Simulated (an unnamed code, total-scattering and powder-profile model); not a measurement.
## Cell from a noisy scan: SrCuS2

Simulated profile: kinematic lines, pseudo-Voigt shape with a Gaussian part from the instrument and a Lorentzian part 0.9λ/(D cos θ) + 4ε tan θ from the sample; no absorption or asymmetry.

Set-up: Cu Kα1+Kα2 X-rays, λ = 1.5406 Å (Kα1); 10° to 50° in steps of 0.013°; instrument width H² = U tan²θ + V tan θ + W with U = 0.0267, V = -0.00461, W = 0.00357 deg²; strongest peak 10000 counts, Poisson noise, background 1 % of it at low angle. The phase is pure SrCuS2. A made-up structure: cell and coordinates come from a PBEsol relaxation of a made-up starting structure. Peaks picked from the smoothed scan:

```csv
2θ (°),height,FWHM (°)
18.536,16.4,0.100
21.636,4.0,0.110
22.128,39.1,0.120
25.784,51.7,0.131
27.043,27.6,0.135
27.949,5.8,0.142
29.668,100.0,0.148
31.940,5.3,0.155
32.535,4.8,0.156
34.316,2.5,0.173
37.674,20.7,0.289
39.616,45.0,0.212
42.681,7.4,0.209
44.066,20.4,0.218
44.479,14.9,0.169
45.851,5.0,0.212
47.458,3.9,0.135
47.891,10.6,0.238
49.154,1.4,0.226
```

Picked widths are read at half the prominence, so those of peaks with close neighbours or at the end of the range are artefacts. Each line has a Kα2 partner, which isn't picked apart here.

**Task.** Index the well-separated peaks and refine the cell.

On orthorhombic axes (1/d² = h²/a² + k²/b² + l²/c²) the peaks free of neighbours at other d are 18.536° = 040, 21.636° = 021, 22.128° = 110, 25.784° = 130, 27.043° = 041, 27.949° = 060, 29.668° = 111, 31.940° = 150, 32.535° = 131, 34.316° = 061, 42.681° = 081, 45.851° = 112. Least squares on the picked positions gives a = 4.1061 Å, b = 19.1372 Å, c = 4.5445 Å, r.m.s. 0.0040° in 2θ. The other picked peaks are weak, overlap or lie at the end of the range, and are left out of the fit. Where Kα1 and Kα2 aren't resolved the maximum lies above the Kα1 position, which biases the cell low.

The simulation used a = 4.1069 Å, b = 19.1413 Å, c = 4.5458 Å in Cmcm, with microstrain 0.001; 25 lines above 0.2 % of the strongest lie in the range and 19 maxima were picked. The fitted edges miss the true ones by up to 0.0041 Å.

All indices obey h+k=2n, so the lattice is C-centred (C). Further conditions: h0l: l=2n (conditions on zones mark glide planes, those on rows screw axes). Absences alone leave Cmc2_1, C2cm and Cmcm; intensities must choose among them.

The run (unnamed code, cell relaxation, PBEsol, spin-polarised, SrCuS2, 8 atoms, k-mesh 7×7×6, cutoff 420 eV) took 94 s on 4 threads of Arm Neoverse V2, shared host.

[Logs are printed without paths, hosts, clocks, repeated set-up lines and the standing remarks that a program may print on its own settings, such as how far it seeks lower states.]

[A formula made up here can match a known compound.]
